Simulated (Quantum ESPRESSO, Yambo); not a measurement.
# A GW chain in Yambo: SnSe (puckered monolayer (GeS type)), part 2 of 3

Aim: the G0W0 gap of SnSe (puckered monolayer (GeS type)) on PBE, step by step.

Quantum ESPRESSO 7.5 and Yambo 5.3.0; PBE and many-body steps on it, plane waves. Known limits of the many-body steps: not at the basis limit; no spin-orbit coupling.

So far. Step 2 (Ground state): The gap is indirect, with the least direct gap 0.012 eV higher. Step 3 (Bands along the symmetry lines): The gap is 0.949 eV, −0.164 eV from the run before at this level.

**4. Empty states on the mesh, 4×6×1 mesh, 120 bands**

Level of this step: DFT, PBE, plane waves, norm-conserving pseudopotentials (Quantum ESPRESSO).

The sums over transitions need many empty states on a uniform mesh; this step solves for them.

Contents of pw.in:

```
&control
  calculation = 'nscf'
  prefix = 'x'
  outdir = 'o'
  pseudo_dir = 'pseudo'
/
&system
  ibrav = 0
  nat = 4
  ntyp = 2
  ecutwfc = 104.0
  nbnd = 120
  force_symmorphic = .true.
/
&electrons
  conv_thr = 1e-9
  electron_maxstep = 80
  diago_full_acc = .true.
  diago_thr_init = 5e-6
/
ATOMIC_SPECIES
  Sn 118.71 Sn.upf
  Se 78.971 Se.upf
CELL_PARAMETERS angstrom
  4.3808270410 0.0000000000 0.0000000000
  0.0000000000 4.2957136340 0.0000000000
  0.0000000000 0.0000000000 14.0000000000
ATOMIC_POSITIONS crystal
  Sn 0.0736419225 0.0000000000 0.5977186340
  Se 0.5263580775 0.5000000000 0.5967975311
  Sn 0.5736419225 0.5000000000 0.4022822360
  Se 0.0263580775 0.0000000000 0.4032033388
K_POINTS automatic
  4 6 1 0 0 0
```

Started as:

```sh
OMP_NUM_THREADS=1 mpirun -n 8 pw.x -nk 4 -in pw.in > pw.out
```

The log of the run:

```text
[banner, memory and clock lines left out]
Program PWSCF v.7.5 starts

     Atomic positions and unit cell read from directory:
     o/x.save/

     Message from routine setup:
     using ibrav=0 with symmetry is DISCOURAGED, use correct ibrav instead

     bravais-lattice index     =            0
     lattice parameter (alat)  =       8.2786  a.u.
     unit-cell volume          =    1777.9358 (a.u.)^3
     number of atoms/cell      =            4
     number of atomic types    =            2
     number of electrons       =        92.00
     number of Kohn-Sham states=          120
     kinetic-energy cutoff     =     104.0000  Ry
     charge density cutoff     =     416.0000  Ry
     Exchange-correlation= PBE
                           (   1   4   3   4   0   0   0)

     celldm(1)=   8.278563  celldm(2)=   0.000000  celldm(3)=   0.000000
     celldm(4)=   0.000000  celldm(5)=   0.000000  celldm(6)=   0.000000

     crystal axes: (cart. coord. in units of alat)
               a(1) = (   1.000000   0.000000   0.000000 )
               a(2) = (   0.000000   0.980571   0.000000 )
               a(3) = (   0.000000   0.000000   3.195744 )

     reciprocal axes: (cart. coord. in units 2 pi/alat)
               b(1) = (  1.000000  0.000000  0.000000 )
               b(2) = (  0.000000  1.019814  0.000000 )
               b(3) = (  0.000000  0.000000  0.312916 )
     Pseudo is Norm-conserving + core correction, Zval = 22.0
     Generated using ONCVPSP code by D. R. Hamann
     Using radial grid of 1628 points,  6 beta functions with:
     Pseudo is Norm-conserving + core correction, Zval = 24.0
     Generated using ONCVPSP code by D. R. Hamann
     Using radial grid of 1214 points,  6 beta functions with:
     Sn               22.00   118.71000     Sn( 1.00)
     Se               24.00    78.97100     Se( 1.00)

      2 Sym. Ops. (no inversion) found

   Cartesian axes

     site n.     atom                  positions (alat units)
         1        Sn     tau(   1) = (   0.0736419   0.0000000   1.9101555  )
         2        Se     tau(   2) = (   0.5263581   0.4902857   1.9072119  )
         3        Sn     tau(   3) = (   0.5736419   0.4902857   1.2855909  )
         4        Se     tau(   4) = (   0.0263581   0.0000000   1.2885345  )

     number of k points=    12
                       cart. coord. in units 2pi/alat
        k(    1) = (   0.0000000   0.0000000   0.0000000), wk =   0.0833333
        k(    2) = (   0.0000000   0.1699689   0.0000000), wk =   0.1666667
        k(    3) = (   0.0000000   0.3399379   0.0000000), wk =   0.1666667
[...]
k(   11) = (  -0.5000000   0.3399379   0.0000000), wk =   0.1666667
        k(   12) = (  -0.5000000  -0.5099068   0.0000000), wk =   0.0833333

     Dense  grid:   254747 G-vectors     FFT dimensions: (  54,  54, 180)

     The potential is recalculated from file :
     o/x.save/charge-density

     Starting wfcs are   52 randomized atomic wfcs +   68 random wfcs

     Band Structure Calculation

     End of band structure calculation

          k = 0.0000 0.0000 0.0000 ( 31809 PWs)   bands (ev):

  -205.8744-205.8744-145.3580-145.3580-145.3563-145.3563-145.3405-145.3404
  -127.6146-127.6146 -83.4021 -83.4021 -83.4019 -83.4019 -83.3640 -83.3640
   -45.5291 -45.5291 -45.5286 -45.5285 -45.5163 -45.5162 -45.5122 -45.5122
   -45.5084 -45.5083 -19.5820 -19.5737 -19.5733 -19.5728 -19.5660 -19.5490
   -19.5450 -19.5435 -19.5326 -19.5301 -11.5756 -10.5780  -4.4991  -3.5962
[...]
[... 3 further rows ...]
[...]
k = 0.0000 0.1700 0.0000 ( 31835 PWs)   bands (ev):

  -205.8744-205.8744-145.3580-145.3580-145.3563-145.3563-145.3405-145.3404
  -127.6146-127.6146 -83.4021 -83.4021 -83.4019 -83.4019 -83.3640 -83.3640
[...]
[... 3 further rows ...]
[...]
k = 0.0000 0.3399 0.0000 ( 31858 PWs)   bands (ev):

  -205.8744-205.8744-145.3580-145.3580-145.3563-145.3563-145.3405-145.3404
  -127.6146-127.6146 -83.4021 -83.4021 -83.4019 -83.4019 -83.3640 -83.3640
[...]
[... 3 further rows ...]
    22.5649  22.7989  22.9171  23.2629  23.3607  23.6160  23.8654  24.1361
    24.2127  24.8941  25.2336  25.3223  25.5037  25.8089  26.0016  26.2726

          k = 0.0000-0.5099 0.0000 ( 31910 PWs)   bands (ev):

     [... further k-points ...]

     highest occupied, lowest unoccupied level (ev):     1.4407    3.0032

     XML data file, pseudopotentials, collected wavefunctions
```

Run time: 50 s. Hardware: 8 MPI ranks of AMD EPYC 7R43, shared host; peak memory 2 GiB; 6.2 min of CPU time.

This step gave:

```
gap                                                           : 1.562 eV
k of the valence top                                          : -0.5, 0, 0
k of the conduction bottom                                    : 0, -0.5, 0
least direct gap                                              : 1.616 eV
k points computed                                             : 12
lowest point of the top converged band, above the valence top : 24.14 eV
```

On this mesh the gap is 1.562 eV. The earlier step found 1.113 eV, so this mesh misses an edge.

**5. Conversion and set-up**

This step: Yambo 5.3.0; conversion and set-up on PBE, plane waves, norm-conserving pseudopotentials.

The states are converted to the many-body program's format and the q mesh is built.

Started as:

```sh
(cd o/x.save; p2y > p2y.log; mv SAVE ../..); yambo > setup.log
```

The log of the run:

```text
 Yambo, version 5.3.0

 [02] CORE Variables Setup
 =========================

  [02.01] Unit cells
  ==================

  Cell kind             :  Unknown
  Atoms in the cell     :  Sn  Se
  number of Sn atoms    :  2
  number of Se atoms    :  2

  List of atomic masses
  Mass of Sn    :  118.7100
  Mass of Se    :  78.97100

  List of atomic coordinates    : [cc]
  Sn1       :   0.60965   0.00000  15.81334  order 1
  Sn2       :   4.74893   4.05886  10.64285  order 3
  Se1       :   4.35749   4.05886  15.78897  order 2
  Se2       :   0.21821   0.00000  10.66721  order 4

  Alat factors          :   8.27856   8.11772  26.45617 [a.u.]
  Direct lattice volume :   1777.94    [a.u.]
  Direct lattice vectors:  A[ 1 ]  A[ 2 ]  A[ 3 ]
   A[ 1 ]:  1.000000  0.000000  0.000000  [iru]
   8.278563  0.000000  0.000000  [cc]
   A[ 2 ]:  0.000000  1.000000  0.000000  [iru]
   0.000000  8.117722  0.000000  [cc]
   A[ 3 ]:  0.000000  0.000000  1.000000  [iru]
    0.00000   0.00000  26.45617  [cc]

  Recip. lattice volume :  0.139516 [a.u.]
  Recip. lattice vectors:  B[ 1 ]  B[ 2 ]  B[ 3 ]
   B[ 1 ]:  1.000000  0.000000  0.000000  [iku]
   0.758970  0.000000  0.000000  [cc]
   B[ 2 ]:  0.000000  1.000000  0.000000  [iku]
   0.000000  0.774008  0.000000  [cc]
   B[ 3 ]:  0.000000  0.000000  1.000000  [iku]
   0.000000  0.000000  0.237494  [cc]

  [02.02] Symmetries
  ==================

  Inversion symmetry    : yes
  Spatial inversion     : no
  Inversion index       :  3
  K-space Time-reversal : yes
  Magnetic symmetries   : no
  Time-reversal derived K-space symmetries:   3   4
  Group table correct   : yes
  Symmetries units      :  [cc]

   [S 1]:  1.000000  0.000000  0.000000  0.000000  1.000000  0.000000  0.000000  0.000000  1.000000
   [S 2]:  1.000000  0.000000  0.000000  0.000000 -1.000000  0.000000  0.000000  0.000000  1.000000
   [S*3]: -1.000000 -0.000000 -0.000000 -0.000000 -1.000000 -0.000000 -0.000000 -0.000000 -1.000000
   [S*4]: -1.000000 -0.000000 -0.000000 -0.000000  1.000000 -0.000000 -0.000000 -0.000000 -1.000000

  [02.03] Reciprocal space
  ========================

  nG shells         :   32958
  nG charge         :  254747
  nG WFs            :   36881
  nC WFs            :   31910
  G-vecs. in first 80 shells:  [ Number ]
    1   3   5   7   9  11  15  19  23
    27   29   33   37   41   49   57   59   63
    67   75   79   83   85   93   95   99  101
[...]
349   357   361   363   367   371   379   383
  ...
  Shell energy in first 80 shells:  [ mHa ]
[...]
1969.45      2092.93      2104.46      2156.66      2167.34      2191.24      2213.44      2284.34      2350.25
    2378.45      2392.47      2463.06      2466.88      2501.46      2533.96      2572.36      2580.06      2583.89
    2592.16      2604.07      2620.36      2695.90      2704.97      2724.10      2801.48      2808.71
  ...

[...]
WF components:   31835
  K [ 3]         [rlu]:  0.000000  0.333333  0.000000
         WF components:   31858
[...]
K [ 8]         [rlu]:  0.250000 -0.500000  0.000000
[...]
K [ 9]         [rlu]: -0.500000  0.000000  0.000000
[...]
K [10]         [rlu]: -0.500000  0.166667  0.000000
[...]
K [11]         [rlu]: -0.500000  0.333333  0.000000
         WF components:   31836
  K [12]         [rlu]: -0.500000 -0.500000  0.000000
         WF components:   31808

  [02.05] Energies & Occupations
  ==============================

  [X] === General ===
  [X] Electronic Temperature                        :  0.000000  0.000000 [eV K]
  [X] Bosonic    Temperature                        :  0.000000  0.000000 [eV K]
  [X] Finite Temperature mode                       : no
  [X] El. density                                   :  0.34920E+24 [cm-3]
  [X] Fermi Level                                   :  1.440732 [eV]

  [X] === Gaps and Widths ===
  [X] Conduction Band Min                           :  1.562445 [eV]
  [X] Valence Band Max                              :  0.000000 [eV]
  [X] Filled Bands                                  :   46
  [X] Empty Bands                                   :   47  120
  [X] Direct Gap                                    :  1.616399 [eV]
  [X] Direct Gap localized at k                     :   9
  [X] Indirect Gap                                  :  1.562445 [eV]
  [X] Indirect Gap between kpts                     :   9   4
  [X] Last valence band width                       :  1.480653 [eV]
  [X] 1st conduction band width                     :  1.980945 [eV]

  E @ K [ 1]:  [eV]
  -207.3151 -207.3151 -146.7987 -146.7987 -146.7970 -146.7970 -146.7812 -146.7812
[...]
occ @ K [ 1]
[...]
E @ K [ 2]:  [eV]
[...]
occ @ K [ 2]
[...]
E @ K [ 3]:  [eV]
[...]
occ @ K [ 3]
[...]
E @ K [ 8]:  [eV]
[...]
occ @ K [ 8]
[...]
E @ K [ 9]:  [eV]
[...]
occ @ K [ 9]
[...]
E @ K [10]:  [eV]
[...]
occ @ K [10]
[...]
E @ K [11]:  [eV]
[...]
occ @ K [11]
[...]
E @ K [12]:  [eV]
[...]
occ @ K [12]
[...]
0.000000  0.000000  0.000000  0.000000  0.000000  0.000000  0.000000  0.000000
   0.000000  0.000000  0.000000  0.000000  0.000000  0.000000  0.000000  0.000000

 [03] Transferred momenta grid and indexing
 ==========================================

 IBZ Q-points                                      :  12
 BZ  Q-points                                      :  24

 K/Q-points units:
 rlu = crystal or reduced units; cc = cartesian coordinates; iku = interal k-units

 Q [ 1]         [rlu]:  0.000000  0.000000  0.000000
 Q [ 2]         [rlu]:  0.000000  0.166667  0.000000
 Q [ 3]         [rlu]:  0.000000  0.333333  0.000000
[...]
Q [ 8]         [rlu]:  0.250000 -0.500000  0.000000
 Q [ 9]         [rlu]: -0.500000  0.000000  0.000000
 Q [10]         [rlu]: -0.500000  0.166667  0.000000
 Q [11]         [rlu]: -0.500000  0.333333  0.000000
 Q [12]         [rlu]: -0.500000 -0.500000  0.000000

  [03.01] X indexes
  =================

   [03.01.01] Sigma indexes
   ========================

 [06] Game Over & Game summary
```

(Continued in part 3 of 3.)

[Paths, hosts, dates, memory and timing lines, banners, echoed tables and standing remarks are left out of the program output.]

[Logs are printed without paths, hosts, clocks, repeated set-up lines and the standing remarks that a program may print on its own settings, such as how far it seeks lower states.]

[Runs of the session that timed out or met a known fault of the program may be left out.]

[Hosts, paths, dates, database ids (printed as entryN), source tags and the programs' standing remarks are cut or masked in the printed files.]
